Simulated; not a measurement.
# Lattice dynamics of (AlAs)1(MgS)3 [001] superlattice, started as zinc blende, part 2 of 3

Task: relax (AlAs)1(MgS)3 [001] superlattice, started as zinc blende, then find its harmonic phonons.

DFT PBEsol, scalar-relativistic, plane waves, PAW.

So far. Step 4 (Tight relaxation): The largest force component left is 0.84 meV/Å and the pressure is -0.002 GPa, within the tolerances set. The cell now holds 22.73 Å³/atom. The relaxed cell has a, b, c = 4.003, 4.013, 11.320 Å (conventional setting).

The structure was built from a prototype and need not be the compound's stable phase.

### Step 5. Linear response at the zone centre

The zone centre is the only wavevector solved here; it holds the modes that light can see, as far as symmetry allows. The response to a homogeneous field gives the Born charges and the dielectric tensor, and its change with displacement the Raman tensors.

File input.yaml:

```yaml
crystal:
  lattice:
    - [2.8306764165, 2.8306764165, 0.0]
    - [-2.8374501255, 2.8374501255, 0.0]
    - [0.0, 0.0, 11.3204021917]
  atoms:
    - { symbol: Al, position: [0.0, 0.0, -0.0016705727] }
    - { symbol: As, position: [0.5, 1.0, 0.1115677489] }
    - { symbol: Mg, position: [0.5, 0.5, 0.2515342951] }
    - { symbol: Mg, position: [0.0, 0.0, 0.5014551078] }
    - { symbol: Mg, position: [0.5, 0.5, 0.7499603758] }
    - { symbol: S, position: [0.0, 0.5, 0.3806402969] }
    - { symbol: S, position: [0.5, 1.0, 0.6294204739] }
    - { symbol: S, position: [0.0, 0.5, 0.8770922743] }
kpoints:
  mp_grid: { grid: [8, 8, 2] }
hamiltonian:
  xc: pbesol
scf:
  occupations: { method: fixed }
output:
  eigenvalues: true
phonons:
  method: dfpt
  dielectric: true
  rigid_motions: translations
  raman: true
```

Run with:

```console
$ dft run input.yaml --threads 8 --pin off --max-ram 14336MiB --backend cpu --events-out ev --progress --plain --runs-dir out
```

Numbers of over 12 decimals in the logs are rounded to 6 here.

The program printed:

```text
[...]
Crystal: 8 atoms, lattice volume = 181.849 Å³
Basis set: ecut = 420 eV, 3549 PW (Γ), exchange–correlation on 54×54×160 points (8 copies of the dense FFT grid, shifted against one another)
Bands: 41, of which v1, the nominal top of the filled ones, is band 33 counted from 1 (32 counted from 0)
Symmetry: 4 space group operations
k-points: 68 of 128 (irreducible under 1 space group operation, time reversal used)
[...]
SCF iter   1: F=—  HF=-13737.097536 eV  |F-HF|=—  |Δ(HF+E_count)|=         —  Δρ=3.30e-3  dr2=3.95e-2  ethr=1.77e-3  ⟨swp⟩=5.0  Hψ=9845  notcnv=0  defer=365
[...]
SCF iter  10: F=-13737.086706 eV  HF=-13737.086706 eV  |F-HF|=7.28e-12  |Δ(HF+E_count)|=  1.16e-10  Δρ=7.63e-8  dr2=1.95e-11  ethr=1.00e-12  ⟨swp⟩=14.0  Hψ=18199  notcnv=0
SCF 1 converged in 10 iterations: F = -13737.086706 eV  dr2 = 1.95e-11
[...]
DFPT response loops at Γ: preconditioner auto → Resta (q_TF=auto, 2.304 Å⁻¹)  ε∞=9.6 (no band partly filled); β = 1.00, the filter's whole step (`scf.mixing.beta` (0.50) is not read by the response loops at its default; to damp them type it under 1.00, their step now; it binds the ground state too); Broyden in place of MSR1
── the response to a field inside a basis, on 10×10×4 k-points: an SCF that follows is theirs, and a resumed run solves both again ──
Bands: 34, of which v1, the nominal top of the filled ones, is band 33 counted from 1 (32 counted from 0)
k-points: 50
[...]
Eigensolver: Dense (50 Hₖ)
SCF iter   1: F=—  HF=-13736.982969 eV  |F-HF|=—  |Δ(HF+E_count)|=         —  Δρ=3.24e-4  dr2=6.94e-5  ethr=1.00e-1
[...]
SCF iter   7: F=-13736.983012 eV  HF=-13736.983012 eV  |F-HF|=3.64e-12  |Δ(HF+E_count)|=  8.04e-10  Δρ=1.64e-7  dr2=5.43e-11  ethr=1.56e-12
SCF 1 converged in 7 iterations: F = -13736.983012 eV  dr2 = 5.43e-11
[...]
WARN: field response: ε∞ stands inside a basis, on 10×10×4 points; the force constants stand on the 8×8×2 k-mesh, whose period is 11.05 times the interband length at k = (0.0000, 0.0000, 0.0000), direct gap 1.098 eV, under 14: take them and everything formed from them as unconverged, and compare with a denser kpoints.mp_grid
SCF converged after 10 iterations
Free energy (F): -13737.086706 eV
[...]
Internal energy: -13737.086706 eV  (E = F + TS)
E sigma→0 (E₀):  -13737.086706 eV
Fermi energy:    5.670950 eV
[...]
--- Band table (eV; the first three rows and the last of 68) ---
  k-point 0: bands = [... 29 lower, 3.1995, 3.8883, 4.2761, 5.2264, 6.3240, 6.9330, 7.8783, 8.1767, ... 4 higher]
  k-point 1: bands = [... 29 lower, 3.2551, 3.3083, 4.2520, 5.2145, 6.7239, 7.3029, 7.6788, 7.7934, ... 4 higher]
  k-point 2: bands = [... 29 lower, 3.2224, 3.8455, 4.2822, 4.6652, 6.8833, 7.2349, 8.1850, 8.4575, ... 4 higher]
  k-point 67: bands = [... 29 lower, 2.0620, 2.3975, 3.3035, 3.3371, 7.4183, 7.6657, 7.8297, 8.0642, ... 4 higher]
--- Phonons (Γ-DFPT): 16 representative perturbations + reference, on 68 of 128 k-points (Σ response iterations 50) ---
  k mesh reduced under 1 symmetry operation, with k and −k counted as one. Each operation leaves every solved perturbation unchanged. A smaller set is not considered because the run solves the response to a homogeneous field
  ASR residual: 9.927e-5 → 0.000e0 eV/Å²; symmetrization residual: 1.935e-5 eV/Å²
  ASR residual per site (eV/Å²): 6.45e-5 3.46e-5 7.00e-5 4.22e-5 1.68e-5 9.93e-5 9.11e-5 5.63e-5
  Γ frequencies (cm⁻¹): 0.00 0.00 0.00 70.73 74.30 89.21 95.31 108.76 114.84 142.31 175.47 250.99 261.10 294.56 301.76 307.92 321.77 328.71 347.67 349.54 351.46 375.74 390.62 403.39
  ε∞ (high-frequency dielectric tensor):
        5.414415     0.204691    -0.000000
        0.204691     5.414415     0.000000
       -0.000000     0.000000     5.057261
  ε⁰ (static dielectric tensor: ions relaxed, cell fixed):
        8.752687    -0.431338    -0.000000
       -0.431338     8.752687    -0.000000
       -0.000000    -0.000000     7.771055
  ε⁰ − ε∞ (ionic part):
        3.338273    -0.636029    -0.000000
       -0.636029     3.338273    -0.000000
       -0.000000    -0.000000     2.713795
  softest optical mode at Γ: 70.73 cm⁻¹; the repairs (sum rule, projections) moved no ω² at Γ by more than (2.51 cm⁻¹)²
  Born effective charges Z* (e; rows j = field, columns β = displacement):
    site 0:
         2.70236    0.07758   -0.00000
         0.07758    2.70236   -0.00000
        -0.00000    0.00000    1.41431
    site 1:
        -2.04875   -0.39073    0.00000
        -0.39073   -2.04875    0.00000
         0.00000    0.00000   -1.50911
    site 2:
         1.72494   -0.05293   -0.00000
        -0.05293    1.72494    0.00000
         0.00000    0.00000    1.93015
    site 3:
         1.89090   -0.01006   -0.00000
        -0.01006    1.89090    0.00000
        -0.00000    0.00000    2.23625
    site 4:
         1.86553    0.00865   -0.00000
         0.00865    1.86553   -0.00000
        -0.00000   -0.00000    2.24271
    site 5:
        -1.97603    0.03092   -0.00000
         0.03092   -1.97603    0.00000
         0.00000    0.00000   -2.21646
    site 6:
        -1.93545   -0.01136    0.00000
        -0.01136   -1.93545    0.00000
        -0.00000    0.00000   -2.26801
    site 7:
        -2.22350    0.34794    0.00000
         0.34794   -2.22350    0.00000
         0.00000    0.00000   -1.82985
  Z* charge neutrality: 3.313e-2 e pre-enforcement
  solved inside a basis spanned on kpoints, on 10×10×4 k-points transformed towards the longest dipole: ε∞ is read to err by 2.3e-2, Z* by 2.3e-2 e (field_mesh: kpoints solves on kpoints); Z* is corrected for what the basis lacks
  Raman tensors (in the event stream and the table raman_tensors.tsv): an entry may err by 2.8e1 Å², one of the second-order susceptibility by 1.4e1 pm/V (basis, points and sum rule); their sum over the sites missed zero by 1.390e-3 Å² ahead of its enforcement
  optical modes at Γ without the LO–TO term, one row a degenerate level:
      ω (cm⁻¹)  modes    IR ((D/Å)²/amu)  static Raman (Å⁴/amu)  depolarisation
         70.73      1             0.0121                 1.3323           0.750
         74.30      1             0.0114                 0.7747           0.750
         89.21      1             0.1532                 1.1216           0.750
         95.31      1             0.0163                 0.0873           0.750
        108.76      1             0.1328                 0.3391           0.750
        114.84      1             0.0187                 0.4998           0.750
        142.31      1             0.0050                 2.0255           0.750
        175.47      1             0.0157                21.3289           0.042
        250.99      1            11.0283                 8.5716           0.750
        261.10      1             0.0028                13.2548           0.594
        294.56      1             1.7221                10.0220           0.750
        301.76      1             3.9607                 3.9452           0.750
        307.92      1             6.0030                 4.4614           0.750
        321.77      1            17.6494                27.2298           0.114
        328.71      1             5.4398                 1.3044           0.750
        347.67      1             2.1466                 4.6472           0.750
        349.54      1             6.8502                24.8998           0.099
        351.46      1            11.5672                12.9204           0.750
        375.74      1             0.4283                16.8130           0.360
        390.62      1            10.3169                 5.2962           0.750
        403.39      1             0.1640               378.0955           0.011
  optical modes at Γ + LO–TO along q̂ = [1.0000, 0.0000, 0.0000]:
      ω (cm⁻¹)  modes    IR ((D/Å)²/amu)  static Raman (Å⁴/amu)  depolarisation
         70.78      1             0.0095                 1.2768           0.750
         74.35      1             0.0064                 0.7004           0.750
         89.76      1             0.0926                 0.8942           0.750
         95.37      1             0.0117                 0.1054           0.750
        109.16      1             0.0859                 0.2548           0.750
        114.90      1             0.0132                 0.5509           0.750
        142.31      1             0.0050                 2.0255           0.750
        175.47      1             0.0157                21.3289           0.042
        261.10      1             0.0028                13.2548           0.594
        262.11      1             8.0304                 3.4418           0.750
        295.49      1             2.5254                 9.4035           0.750
        303.64      1             0.1271                 0.8462           0.750
        314.95      1             2.2889                 6.6093           0.750
        321.77      1            17.6494                27.2298           0.114
        334.08      1             7.1614                 6.5740           0.750
        348.25      1             0.0270                 0.5087           0.750
        349.54      1             6.8502                24.8998           0.099
        370.22      1            11.1730                13.2142           0.750
        375.74      1             0.4283                16.8130           0.360
[...]
optical modes at Γ + LO–TO along q̂ = [0.0000, 1.0000, 0.0000]:
      ω (cm⁻¹)  modes    IR ((D/Å)²/amu)  static Raman (Å⁴/amu)  depolarisation
[...]
optical modes at Γ + LO–TO along q̂ = [0.0000, 0.0000, 1.0000]:
      ω (cm⁻¹)  modes    IR ((D/Å)²/amu)  static Raman (Å⁴/amu)  depolarisation
[...]
261.10      1             0.0005                13.2617           0.589
        294.56      1             1.7221                10.0220           0.750
        301.76      1             3.9607                 3.9452           0.750
        307.92      1             6.0030                 4.4614           0.750
        328.71      1             5.4398                 1.3044           0.750
        339.84      1             0.6700                38.4427           0.019
        347.67      1             2.1466                 4.6472           0.750
        351.46      1            11.5672                12.9204           0.750
        374.39      1             0.4088                25.1820           0.481
        390.62      1            10.3169                 5.2962           0.750
        400.78      1             3.8278               266.2836           0.002
        414.17      1            20.2015               161.4644           0.144
```

Elapsed: 3.1 min, on 8 threads of Intel Xeon 6975P-C (Granite Rapids), shared host; peak memory 3.1 GiB; 22 min of CPU time.

In the SCF lines HF is the Harris–Foulkes energy and dr2 the Hartree energy of the density residual, in eV; the loop may stop once dr2 is under the threshold and the program's other checks hold. Hψ counts applications of the Hamiltonian.

Numbers from this step:

```yaml
sum_rule_residual_before_enforcement: 9.93e-5 eV/Å²
miss_of_the_charge_sum_rule: 0.03313 e
estimated_error_of_the_dielectric_tensor: 0.02324
estimated_error_of_the_born_charges: 0.02256 e
point_group: mm2
highest_optical_mode_at_the_zone_centre_no_lo_to_term: 403.4 cm⁻¹
lowest_optical_zone_centre_mode: 70.73 cm⁻¹
mean_high_frequency_dielectric_constant: 5.295
largest_born_charge_third_of_the_trace: 2.273 e
mean_static_dielectric_constant: 8.426
top_of_the_zone_centre_spectrum_with_the_field: 424.2 cm⁻¹
```

Without the LO-TO term. Patterns of degenerate modes are one choice out of their space. The modes at Γ (shares of kinetic energy by element, %):

| mode | frequency (cm⁻¹) | symmetry | Al % | As % | Mg % | S % |
| --- | --- | --- | --- | --- | --- | --- |
| 1 | 0.0 | acoustic | 10 | 28 | 27 | 35 |
| 2 | 0.0 | acoustic | 10 | 28 | 27 | 35 |
| 3 | 0.0 | acoustic | 10 | 28 | 27 | 35 |
| 4 | 70.7 | B1 | 12 | 31 | 26 | 31 |
| 5 | 74.3 | B2 | 0 | 42 | 33 | 25 |
| 6 | 89.2 | B2 | 41 | 4 | 14 | 41 |
| 7 | 95.3 | B1 | 0 | 3 | 48 | 49 |
| 8 | 108.8 | B2 | 9 | 2 | 41 | 48 |
| 9 | 114.8 | B1 | 3 | 13 | 44 | 40 |
| 10 | 142.3 | A1 | 6 | 40 | 23 | 30 |
| 11 | 175.5 | A1 | 4 | 1 | 34 | 62 |
| 12 | 251.0 | B2 | 39 | 0 | 2 | 59 |
| 13 | 261.1 | A1 | 3 | 18 | 4 | 75 |
| 14 | 294.6 | B2 | 0 | 24 | 74 | 1 |
| 15 | 301.8 | B1 | 0 | 0 | 52 | 48 |
| 16 | 307.9 | B1 | 0 | 0 | 53 | 47 |
| 17 | 321.8 | A1 | 0 | 3 | 72 | 25 |
| 18 | 328.7 | B1 | 1 | 1 | 50 | 49 |
| 19 | 347.7 | B2 | 0 | 0 | 54 | 46 |
| 20 | 349.5 | A1 | 17 | 0 | 66 | 16 |
| 21 | 351.5 | B2 | 0 | 0 | 55 | 45 |
| 22 | 375.7 | A1 | 11 | 7 | 55 | 27 |
| 23 | 390.6 | B1 | 74 | 25 | 0 | 1 |
| 24 | 403.4 | A1 | 48 | 3 | 20 | 29 |

Displacements in mode 4 (70.7 cm⁻¹), the largest set to 1:
```
Al1  0.92  0.92  0.00
As2  0.89  0.89  0.00
Mg3 -1.00 -1.00  0.00
Mg4 -0.99 -0.99  0.00
Mg5  0.25  0.25  0.00
S6  -0.98 -0.98  0.00
S7  -0.89 -0.89  0.00
S8   0.34  0.34  0.00
```

Displacements in mode 23 (390.6 cm⁻¹), the largest set to 1:
```
Al1  1.00  1.00  0.00
As2 -0.35 -0.35  0.00
Mg3  0.03  0.03  0.00
Mg4  0.01  0.01  0.00
Mg5  0.08  0.08  0.00
S6   0.01  0.01  0.00
S7  -0.01 -0.01  0.00
S8  -0.11 -0.11  0.00
```

Optical modes at the zone centre, without and with the macroscopic field of the longitudinal modes; each column is sorted by frequency, so a row need not hold one and the same mode. Modes with and without the field, by row:

| rank among optical modes | no field (cm⁻¹) | q along (1, 0, 0) (cm⁻¹) | q along (0, 0, 1) (cm⁻¹) |
| --- | --- | --- | --- |
| 1 | 70.7 | 70.8 | 70.7 |
| 2 | 74.3 | 74.3 | 74.3 |
| 3 | 89.2 | 89.8 | 89.2 |
| 4 | 95.3 | 95.4 | 95.3 |
| 5 | 108.8 | 109.2 | 108.8 |
| 6 | 114.8 | 114.9 | 114.8 |
| 7 | 142.3 | 142.3 | 142.3 |
| 8 | 175.5 | 175.5 | 175.5 |
| 9 | 251 | 261.1 | 251 |
| 10 | 261.1 | 262.1 | 261.1 |
| 11 | 294.6 | 295.5 | 294.6 |
| 12 | 301.8 | 303.6 | 301.8 |
| 13 | 307.9 | 314.9 | 307.9 |
| 14 | 321.8 | 321.8 | 328.7 |
| 15 | 328.7 | 334.1 | 339.8 |
| 16 | 347.7 | 348.2 | 347.7 |
| 17 | 349.5 | 349.5 | 351.5 |
| 18 | 351.5 | 370.2 | 374.4 |
| 19 | 375.7 | 375.7 | 390.6 |
| 20 | 390.6 | 403.4 | 400.8 |
| 21 | 403.4 | 424.2 | 414.2 |

Born charge (rows field, columns displacement) (e), principal values of the symmetric part by kind of site:

| atom | atoms with these values | low | middle | high | mean |
| --- | --- | --- | --- | --- | --- |
| Al1 | 1 | 1.41 | 2.62 | 2.78 | 2.27 |
| As2 | 1 | -2.44 | -1.66 | -1.51 | -1.87 |
| Mg3 | 1 | 1.67 | 1.78 | 1.93 | 1.79 |
| Mg4 | 1 | 1.88 | 1.90 | 2.24 | 2.01 |
| Mg5 | 1 | 1.86 | 1.87 | 2.24 | 1.99 |
| S6 | 1 | -2.22 | -2.01 | -1.95 | -2.06 |
| S7 | 1 | -2.27 | -1.95 | -1.92 | -2.05 |
| S8 | 1 | -2.57 | -1.88 | -1.83 | -2.09 |

In full for As2:

```
-2.05 -0.39  0.00
-0.39 -2.05  0.00
 0.00  0.00 -1.51
```

High-frequency dielectric tensor:

```
5.41 0.20 0.00
0.20 5.41 0.00
0.00 0.00 5.06
```

Static dielectric tensor (ions relaxed, fixed cell):

```
 8.75 -0.43  0.00
-0.43  8.75  0.00
 0.00  0.00  7.77
```

(Continued in part 3 of 3.)

[Logs are printed without paths, hosts, clocks, repeated set-up lines and the standing remarks that a program may print on its own settings, such as how far it seeks lower states.]

[Hosts, paths, dates, database ids (printed as entryN), source tags and the programs' standing remarks are cut or masked in the printed files.]
